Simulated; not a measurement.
# From contact to tunnelling in a linear Pd-F chain, part 2 of 5

How fast does the current decay across a gap in a linear Pd-F chain?

DFT PBE, plane waves, PAW; relaxation of a chain's period (the session's first sound run).

So far. Step 2 (Relaxation of atoms and period): The cell's length comes to 4.010 Å with an absolute moment of 1.00 μB a cell.

## Step 3: The perfect wire

This step: DFT PBE, plane waves, PAW; channels and complex bands of a perfect chain.

At the relaxed period the Bloch states of the perfect chain are found at each energy: those that move forward count the open channels, and those that decay describe how a disturbance dies away inside the wire itself. An energy step of 0.035 eV is under the 0.039 eV that the program asks for its thermal average at 300 K.

input.yaml reads:

```yaml
crystal:
  lattice:
    - [7.5, 0.0, 0.0]
    - [0.0, 7.5, 0.0]
    - [0.0, 0.0, 4.0095065916]
  atoms:
    - { symbol: Pd, position: [0.5, 0.5, 0.0], spin: 0.58 }
    - { symbol: F, position: [0.5, 0.5, 0.5], spin: 0.12 }
magnetization:
  spin_polarized: true
kpoints:
  mp_grid: { grid: [1, 1, 20] }
scf:
  occupations: { method: fermi_dirac, width: 0.05 }
hamiltonian:
  xc: pbe
output:
  transmission:
    e_range: [-2, 2]
    de: 0.035
    kmesh: [1, 1]
    reduced_basis: true
    leads: [[0, 0]]
```

Run with:

```sh
dft run input.yaml --threads 4 --pin off --max-ram 8192MiB --backend cpu --events-out ev --progress --plain --runs-dir out
```

Numbers of over 12 decimals in the logs are rounded to 6 here.

The log of the run:

```text
[...]
Crystal: 2 atoms, lattice volume = 225.535 Å³
Basis set: ecut = 420 eV, 4437 PW (Γ)
Bands: 17, of which v1, the nominal top of the filled ones, is band 13 counted from 1 (12 counted from 0)
Symmetry: 16 space group operations
[...]
k-points: 11 of 20
[...]
Starting moments: Σ|m| = 0.7 μB on 2 of 2 sites
[...]
SCF iter   1: F=—  HF=-7780.806752 eV  |F-HF|=—  |Δ(HF+E_count)|=         —  Δρ=3.47e-2 (↑2.73e-2 ↓3.47e-2)  dr2=9.37e0  dr2_m=9.50e-2  M=0.931 μB ∫|m|=0.937 μB  β_m=0.30  ethr=3.10e-3  ⟨swp⟩=5.5  Hψ=1810  notcnv=0
[...]
SCF iter  15: F=-7778.623300 eV  HF=-7778.623300 eV  |F-HF|=1.43e-9  |Δ(HF+E_count)|=   1.64e-9  Δρ=4.44e-7 (↑2.63e-7 ↓4.44e-7)  dr2=4.70e-10  dr2_m=5.83e-11  M=0.997 μB ∫|m|=0.998 μB  ethr=4.61e-11  ⟨swp⟩=3.6  Hψ=1145  notcnv=0
SCF 1 converged in 15 iterations: F = -7778.623300 eV  dr2 = 4.70e-10
[...]
transmission: 10 of 60 steps passed
transmission: 15 of 60 steps passed
[...]
transmission: 60 of 60 steps passed
SCF converged after 15 iterations
Magnetization: 0.9968 μB (12.9984 up, 12.0016 down)
Absolute magnetization: 0.9981 μB (∫|ρ↑−ρ↓|, with the PAW one-centre terms)
[...]
Per-site moments (μB) at R_I (Å): [(0.575295, 0.826961), (0.117986, 0.826961)]
Free energy (F): -7778.623300 eV
[...]
Internal energy: -7778.600958 eV  (E = F + TS)
E sigma→0 (E₀):  -7778.612129 eV
Entropy (-TS):   -0.022342 eV (-11.171 meV/atom)
Fermi energy:    -3.255518 eV
[...]
--- Band table (eV; the first three rows and the last of 22) ---
  k-point 0 ↑: bands = [... 9 lower, -4.7415, -4.5341, -4.3142, -4.3103, -1.0542, 1.8794, 1.8794, 2.3413]
  k-point 1 ↑: bands = [... 9 lower, -4.7103, -4.4862, -4.3135, -4.3096, -1.0025, 1.8947, 1.8947, 2.3684]
  k-point 2 ↑: bands = [... 9 lower, -4.6219, -4.3600, -4.3112, -4.3075, -0.8505, 1.9403, 1.9403, 2.4495]
  k-point 10 ↓: bands = [... 9 lower, -3.8558, -3.1124, -3.1124, -2.8522, 2.2594, 2.6349, 3.0789, 3.0789]
--- Transmission ---
  basis      : 497 plane waves across, 5 finite elements along
  points     : 1, standing for a mesh of 1 x 1
  filling    : by the input's occupations and mesh, since the crystals that have channels conduct as metals do. If one of these is a semiconductor, that mesh has misplaced its level
  energies   : 115 from -2.000000 to 1.990000 eV about the Fermi level, 0.035000 eV apart; the leads are filled to 0.000000 eV, and channels, transmission and decay are at -0.005000 eV
  crystal 0  : Pd1F1, at the sites [0, 0], period 4.0095 Å: whole cells are its period
    offset         : up to 0.0000 Å between an atom of the period and one for which it stands
    filled         : 6.4 meV under the level at which it is neutral
    channels       : 0.000000e0 up, 3.000000e0 down
    conductance    : 2.0607e14 S/m² at 300 K; may be off by some 0.0 % by where its bands' edges are placed, 0.1 % from the distance to neutral
    slowest decay  : 0.2850 /Å at (0.0000, 0.0000)
```

Run time: 15 s. Hardware: 4 threads of Arm Neoverse V2, shared host; peak memory 0.47 GiB; 52 s of CPU time.

In the SCF lines HF is the Harris–Foulkes energy and dr2 the Hartree energy of the density residual, in eV; the loop may stop once dr2 is under the threshold and the program's other checks hold. Hψ counts applications of the Hamiltonian.

This step gave:

```
energy at zero smearing                                         : -7778.6121 eV
absolute moment                                                 : 0.9981 μB
channels at the energy nearest the Fermi level, spin up         : 0
channels at the energy nearest the Fermi level, spin down       : 3
conductance of the lead as this run defines it                  : 1.496 G₀
slowest decay in the lead at the energy nearest the Fermi level : 0.285 Å⁻¹
band gap                                                        : 0 eV
```

Table of open channels of the lead by energy, zero at the Fermi level:

```tsv
energy (eV)	spin up	spin down
-1.615	0	0
-1.405	2	0
-1.195	3	0
-0.985	3	0
-0.810	3	2
-0.600	3	2
-0.390	3	3
-0.215	0	3
-0.005	0	3
0.205	0	1
0.415	0	0
```

Spin up; the slowest values at each energy, most degenerate partners merged, listed up to 1.5 1/Å. Table of Im kz of the slowest decaying states by energy, zero at the Fermi level:

```tsv
energy (eV)	decay 1 (Å⁻¹)	decay 2 (Å⁻¹)	decay 3 (Å⁻¹)	decay 4 (Å⁻¹)
-2.000	0.240	0.283	0.999	1.21
-1.790	0.214	0.228	0.962	1.15
-1.615	0.154	0.183	0.931	1.08
-1.405	0.120	0.890	0.960	0.980
-1.195	0.740	0.760	0.847	1.37
-0.985	0.491	0.495	0.802	1.35
-0.810	0.762	0.843	0.847	1.33
-0.600	0.711	1.00	1.00	1.31
-0.390	0.659	1.09	1.10	1.28
-0.215	0.0896	0.192	0.615	1.15
-0.005	0.285	0.299	0.565	1.20
0.205	0.348	0.407	0.519	1.22
0.415	0.397	0.477	0.483	1.19
0.590	0.431	0.445	0.532	1.17
0.800	0.408	0.466	0.578	1.14
1.010	0.372	0.496	0.615	1.12
1.185	0.342	0.518	0.641	1.09
1.395	0.304	0.541	0.666	1.07
1.605	0.261	0.562	0.686	1.04
1.815	0.211	0.581	0.704	1.01
```

Spin down; the slowest values at each energy, most degenerate partners merged, listed up to 1.5 1/Å. Table of Im kz of the slowest decaying states by energy, zero at the Fermi level:

```tsv
energy (eV)	decay 1 (Å⁻¹)	decay 2 (Å⁻¹)	decay 3 (Å⁻¹)	decay 4 (Å⁻¹)
-2.0000	0.306	0.378	1.04	1.29
-1.7550	0.296	0.348	1.01	1.24
-1.5100	0.281	0.305	0.965	1.17
-1.2650	0.240	0.259	0.922	1.09
-0.9850	0.0893	0.220	0.869	0.943
-0.7400	0.160	0.662	0.684	0.819
-0.4950	0.668	0.673	0.765	1.31
-0.2500	0.706	0.938	0.942	1.29
-0.0050	0.645	1.06	1.06	1.26
0.2400	0.152	0.583	1.14	1.14
0.4850	0.182	0.275	0.524	1.20
0.7650	0.358	0.369	0.464	1.17
1.0100	0.412	0.417	0.460	1.14
1.2550	0.373	0.454	0.523	1.10
1.5000	0.330	0.490	0.570	1.07
1.7450	0.284	0.520	0.605	1.04
```

By hand: the program gives 2.0607 × 10^14 S/m² over the cell's cross-section of 56.25 Å² = 5.625 × 10^-19 m², so one cell conducts 1.159 × 10^-4 S. Divided by G0 = 2e²/h = 7.748 × 10^-5 S this is 1.50 G0, a resistance of 8.63 kΩ.

At the computed energy nearest the Fermi level there are 0 spin-up and 3 spin-down channels, and the thermal average gives 1.50 G₀.

## Step 4: The open system, stretch of the bond -0.2 Å

This step: DFT PBE, plane waves, PAW; transmission of a junction in a chain.

System of this step: linear Pd-F chain. The cell holds 16 atoms: 8 Pd and 8 F. Cell: a = 7.500 Å, b = 7.500 Å, c = 31.876 Å, α = 90.0°, β = 90.0°, γ = 90.0°. Vacuum lies along a and b. The structure's axis is c.

The cell is now read as a scatterer between two semi-infinite leads, named by two sites one period apart. The scattering states in its self-consistent potential are matched to the leads' states at each energy. One point across is taken, as for a wire in vacuum.

input.yaml reads:

```yaml
crystal:
  lattice:
    - [7.5, 0.0, 0.0]
    - [0.0, 7.5, 0.0]
    - [0.0, 0.0, 31.8760527331]
  atoms:
    - { symbol: Pd, position: [0.5, 0.5, 0.0], spin: 0.58 }
    - { symbol: F, position: [0.5, 0.5, 0.062892144], spin: 0.12 }
    - { symbol: Pd, position: [0.5, 0.5, 0.125784288], spin: 0.58 }
    - { symbol: F, position: [0.5, 0.5, 0.188676432], spin: 0.12 }
    - { symbol: Pd, position: [0.5, 0.5, 0.251568576], spin: 0.58 }
    - { symbol: F, position: [0.5, 0.5, 0.31446072], spin: 0.12 }
    - { symbol: Pd, position: [0.5, 0.5, 0.377352863], spin: 0.58 }
    - { symbol: F, position: [0.5, 0.5, 0.440245007], spin: 0.12 }
    - { symbol: Pd, position: [0.5, 0.5, 0.496862849], spin: 0.58 }
    - { symbol: F, position: [0.5, 0.5, 0.559754993], spin: 0.12 }
    - { symbol: Pd, position: [0.5, 0.5, 0.622647137], spin: 0.58 }
    - { symbol: F, position: [0.5, 0.5, 0.68553928], spin: 0.12 }
    - { symbol: Pd, position: [0.5, 0.5, 0.748431424], spin: 0.58 }
    - { symbol: F, position: [0.5, 0.5, 0.811323568], spin: 0.12 }
    - { symbol: Pd, position: [0.5, 0.5, 0.874215712], spin: 0.58 }
    - { symbol: F, position: [0.5, 0.5, 0.937107856], spin: 0.12 }
magnetization:
  spin_polarized: true
kpoints:
  mp_grid: { grid: [1, 1, 4] }
scf:
  occupations: { method: fermi_dirac, width: 0.05 }
hamiltonian:
  xc: pbe
output:
  transmission:
    e_range: [-2, 2]
    de: 0.035
    kmesh: [1, 1]
    reduced_basis: true
    leads: [[14, 0]]
  dos: { projected: true, e_range: [-4, 3] }
  write_potential: true
  write_density: true
  volumetric_format: npy
```

The log of the run:

```text
[...]
Crystal: 16 atoms, lattice volume = 1793.028 Å³
Basis set: ecut = 420 eV, 35099 PW (Γ)
Bands: 124, of which v1, the nominal top of the filled ones, is band 100 counted from 1 (99 counted from 0)
Symmetry: 8 space group operations
[...]
k-points: 3 of 4 (time reversal used)
[...]
Starting moments: Σ|m| = 5.6 μB on 16 of 16 sites
[...]
SCF iter   1: F=—  HF=-62246.092002 eV  |F-HF|=—  |Δ(HF+E_count)|=         —  Δρ=3.49e-2 (↑2.77e-2 ↓3.49e-2)  dr2=7.70e1  dr2_m=8.12e-1  M=7.331 μB ∫|m|=7.383 μB  β_m=0.30  ethr=3.10e-3  ⟨swp⟩=6.0  Hψ=2934  notcnv=0  defer=10
[...]
SCF iter   2: F=—  HF=-62239.667504 eV  |F-HF|=—  |Δ(HF+E_count)|=    6.42e0  Δρ=2.59e-2 (↑2.04e-2 ↓2.59e-2)  dr2=4.38e1  dr2_m=4.06e-1  M=7.328 μB ∫|m|=7.361 μB  β_m=0.30  ethr=3.10e-3  ⟨swp⟩=2.0  Hψ=1132  notcnv=0  defer=86
spin-set hold released at iteration 2 (site moments show no strong build): the magnetisation degrees of freedom join the quasi-Newton model from the next iteration; the mixer history was kept
SCF iter   3: F=—  HF=-62230.823953 eV  |F-HF|=—  |Δ(HF+E_count)|=    8.84e0  Δρ=1.23e-2 (↑1.00e-2 ↓1.23e-2)  dr2=9.94e0  dr2_m=2.28e-1  M=6.858 μB ∫|m|=6.868 μB  β_m=0.30  ethr=3.10e-3  ⟨swp⟩=3.0  Hψ=1158  notcnv=0  defer=86
[...]
SCF iter  24: F=-62228.666304 eV  HF=-62228.666304 eV  |F-HF|=4.24e-8  |Δ(HF+E_count)|=   1.87e-8  Δρ=7.80e-7 (↑6.96e-7 ↓7.80e-7)  dr2=4.79e-8  dr2_m=4.57e-9  M=7.971 μB ∫|m|=7.984 μB  ethr=5.00e-11  ⟨swp⟩=15.5  Hψ=2899  notcnv=0
SCF 1 converged in 24 iterations: F = -62228.666304 eV  dr2 = 4.79e-8
[...]
transmission: 80 of 480 steps passed
transmission: 120 of 480 steps passed
[...]
transmission: 480 of 480 steps passed
WARN: The output density's exchange-correlation potential varies sharply where the density is thin. Do not read a vacuum level from v_tot or v_xc, or from such a field of the output density. On a cell that repeats whose density bears no net charge and no dipole along the vacuum's axis use v_es (v_loc + v_h of the components); under efield.dipole_correction with no amplitude use v_es + v_field, which holds any externa [...]
SCF converged after 24 iterations
Magnetization: 7.9707 μB (103.9853 up, 96.0147 down)
Absolute magnetization: 7.9840 μB (∫|ρ↑−ρ↓|, with the PAW one-centre terms)
[...]
Per-site moments (μB) at R_I (Å): [(0.575951, 0.826961), (0.118558, 0.826961), (0.574755, 0.826961), (0.116869, 0.826961), (0.571107, 0.826961), (0.111429, 0.826961), (0.546038, 0.826961), (0.140043, 0.744461), (0.521468, 0.744461), (0.116249, 0.826961), (0.576760, 0.826961), (0.118098, 0.826961), (0.573432, 0.826961), (0.117548, 0.826961), (0.575898, 0.826961), (0.118387, 0.826961)]
Free energy (F): -62228.666304 eV
[...]
Internal energy: -62228.491629 eV  (E = F + TS)
E sigma→0 (E₀):  -62228.578966 eV
Entropy (-TS):   -0.174675 eV (-10.917 meV/atom)
Fermi energy:    -3.222633 eV
[...]
--- Band table (eV; the first three rows and the last of 6) ---
  k-point 0 ↑: bands = [... 96 lower, -3.7505, -3.7462, -3.7462, -3.5926, -3.5926, -3.5582, -3.5374, -3.4498, ... 20 higher]
  k-point 1 ↑: bands = [... 96 lower, -3.7459, -3.6820, -3.6820, -3.6027, -3.6027, -3.6012, -3.5054, -3.4554, ... 20 higher]
  k-point 2 ↑: bands = [... 96 lower, -3.6876, -3.6487, -3.6351, -3.6351, -3.6307, -3.6307, -3.4821, -3.4673, ... 20 higher]
  k-point 2 ↓: bands = [... 96 lower, -3.1198, -3.1198, -3.1017, -3.1017, -3.0392, -3.0221, -2.8527, -2.8433, ... 20 higher]
--- Transmission ---
  basis      : 497 plane waves across, 40 finite elements along
  points     : 1, standing for a mesh of 1 x 1
[...]
crystal 0  : F1Pd1, at the sites [14, 0], period 4.0095 Å, over 32.08 Å; its Hamiltonian steps by up to 9.8 meV
[...]
filled         : 2.6 meV under the level at which it is neutral
    channels       : 0.000000e0 up, 3.000000e0 down
[...]
slowest decay  : 0.2868 /Å at (0.0000, 0.0000)
  junction   : crystal 0 to crystal 0, 1.70 to 29.57 Å
    transmission   : 0.000000e0 up, 2.791497e0 down
    error estimate : 0.000000e0 up, 1.047997e-3 down from the reduction of the transverse basis, at the most 1.058927e-3 at 0.345000 eV
    conductance    : 1.9113e14 S/m² at 300 K (1.9115e14 on every other energy)
    error estimate : 0.0 % from the energy spacing and 0.0 % from band edges of the leads and from resonances (wavevectors taken as independent; lower de), 0.0 % from the reduction of the transverse basis, 0.7 % from the steps of its leads' Hamiltonians or their offsets (lay more layers), 0.0 % from the distance to neutral
    resistance     : 3.7722e-4 Ω µm² beyond half of each lead's own
```

The job ended after 1.9 min (4 threads; peak memory 4 GiB).

Numbers from this step:

| Item | Value |
| --- | --- |
| energy at zero smearing | -62228.5790 eV |
| total moment | 7.971 μB |
| absolute moment | 7.984 μB |
| transmission at the energy nearest the Fermi level, spin up | 0 |
| transmission at the energy nearest the Fermi level, spin down | 2.791 |
| step of the lead's Hamiltonian | 9.8 meV |
| conductance of the lead as this run defines it | 1.495 G₀ |
| slowest decay in the lead at the energy nearest the Fermi level | 0.2868 Å⁻¹ |
| conductance of the junction | 1.388 G₀ |

Table of transmission by energy, zero at the Fermi level:

```tsv
energy (eV)	spin up	spin down
-2.000	0	0
-1.790	0	0
-1.615	0	0
-1.405	1.13	0
-1.195	2.60	0
-0.985	2.80	0
-0.810	2.87	1.49
-0.670	2.90	1.78
-0.600	2.88	1.83
-0.390	2.66	2.55
-0.215	0	2.65
-0.005	0	2.79
0.065	0	2.82
0.205	0	0.966
0.415	0	0
0.590	0	0
0.800	0	0
1.010	0	0
1.185	0	0
1.395	0	0
1.605	0	0
1.815	0	0
```

Open channels of the lead against energy, zero at the Fermi level:

```tsv
energy (eV)	spin up	spin down
-1.510	0	0
-1.405	2	0
-1.300	2	0
-1.195	3	0
-1.090	3	0
-0.985	3	0
-0.915	3	2
-0.810	3	2
-0.705	3	2
-0.600	3	2
-0.495	3	3
-0.390	3	3
-0.285	1	3
-0.215	0	3
-0.110	0	3
-0.005	0	3
0.100	0	3
0.205	0	1
0.310	0	1
0.415	0	0
```

Projected DOS an atom over height of the atomic layer and energy from the Fermi level. Layers: Pd F Pd F Pd F Pd F Pd F Pd F Pd F Pd F (hydrogen named only where alone); broadened by a Gaussian of 0.15 eV, since few k-points sample the long cell.

Values in states/eV, 22 rows by 16 columns, each cell a mean:
```
0.00 0.00 0.00 0.00 0.00 0.00 0.00 0.00 0.00 0.00 0.00 0.00 0.00 0.00 0.00 0.00
0.00 0.00 0.00 0.00 0.00 0.00 0.00 0.00 0.00 0.00 0.00 0.00 0.00 0.00 0.00 0.00
0.00 0.00 0.00 0.00 0.00 0.00 0.00 0.00 0.00 0.00 0.00 0.00 0.01 0.00 0.00 0.00
0.16 0.03 0.17 0.04 0.17 0.03 0.15 0.04 0.13 0.03 0.15 0.04 0.18 0.04 0.16 0.03
0.89 0.20 0.92 0.21 0.91 0.20 0.89 0.25 0.91 0.19 0.90 0.21 0.95 0.20 0.89 0.20
1.82 0.42 1.84 0.42 1.80 0.39 1.69 0.52 1.89 0.41 1.83 0.41 1.79 0.42 1.83 0.42
2.37 0.50 2.53 0.52 2.48 0.48 2.09 0.56 2.10 0.44 2.39 0.50 2.55 0.51 2.38 0.50
5.06 0.68 5.29 0.69 5.34 0.68 4.31 0.72 2.99 0.62 5.20 0.71 5.45 0.68 5.12 0.69
8.29 0.54 8.34 0.53 8.33 0.55 7.90 0.57 5.09 0.52 8.47 0.53 8.26 0.54 8.30 0.54
7.51 0.30 7.27 0.30 7.33 0.34 7.91 0.33 7.49 0.32 7.60 0.30 7.27 0.30 7.51 0.31
6.33 0.19 6.29 0.16 6.36 0.21 6.82 0.20 6.29 0.20 6.28 0.15 6.27 0.18 6.31 0.18
2.43 0.07 2.27 0.08 2.07 0.11 2.69 0.11 5.64 0.11 1.98 0.07 2.22 0.07 2.38 0.08
0.64 0.01 0.59 0.02 0.70 0.03 1.37 0.03 1.68 0.03 0.68 0.02 0.58 0.01 0.63 0.01
0.04 0.00 0.04 0.00 0.07 0.00 0.16 0.00 0.14 0.00 0.07 0.00 0.04 0.00 0.04 0.00
0.00 0.00 0.00 0.00 0.00 0.00 0.00 0.00 0.00 0.00 0.00 0.00 0.00 0.00 0.00 0.00
0.00 0.00 0.00 0.00 0.00 0.00 0.00 0.00 0.00 0.00 0.00 0.00 0.00 0.00 0.00 0.00
0.00 0.00 0.00 0.00 0.00 0.00 0.00 0.00 0.00 0.00 0.00 0.00 0.00 0.00 0.00 0.00
0.00 0.00 0.00 0.00 0.00 0.00 0.00 0.00 0.00 0.00 0.00 0.00 0.00 0.00 0.00 0.00
0.00 0.00 0.00 0.00 0.00 0.00 0.00 0.00 0.00 0.00 0.00 0.00 0.00 0.00 0.00 0.00
0.00 0.00 0.00 0.00 0.00 0.00 0.00 0.00 0.00 0.00 0.00 0.00 0.00 0.00 0.00 0.00
0.00 0.00 0.00 0.00 0.00 0.00 0.00 0.00 0.00 0.00 0.00 0.00 0.00 0.00 0.00 0.00
0.00 0.00 0.00 0.00 0.00 0.00 0.00 0.00 0.00 0.00 0.00 0.00 0.00 0.00 0.00 0.00
```
Columns: height of the atomic layer (Å) from 0 to 29.9 (not evenly spaced); rows upwards: energy from the Fermi level (eV) from -3.98 to 1.47.

Site moment by atom:

```tsv
atom	site moment (μB)
Pd1	0.576
F2	0.119
Pd3	0.575
F4	0.117
Pd5	0.571
F6	0.111
Pd7	0.546
F8	0.140
Pd9	0.521
F10	0.116
Pd11	0.577
F12	0.118
Pd13	0.573
F14	0.118
Pd15	0.576
F16	0.118
```

By hand: the program gives 1.9113 × 10^14 S/m² over the cell's cross-section of 56.25 Å² = 5.625 × 10^-19 m², so one cell conducts 1.075 × 10^-4 S. Divided by G0 = 2e²/h = 7.748 × 10^-5 S this is 1.39 G0, a resistance of 9.30 kΩ.

The conductance is 1.39 G₀, with 0 spin-up and 3 spin-down channels open in the lead. The lead's Hamiltonian steps by 9.8 meV, which the program lets pass, though it counts in the error estimate.

[end of part 2 of 5]

[Logs are printed without paths, hosts, clocks, repeated set-up lines and the standing remarks that a program may print on its own settings, such as how far it seeks lower states.]

[Hosts, paths, dates, database ids (printed as entryN), source tags and the programs' standing remarks are cut or masked in the printed files.]
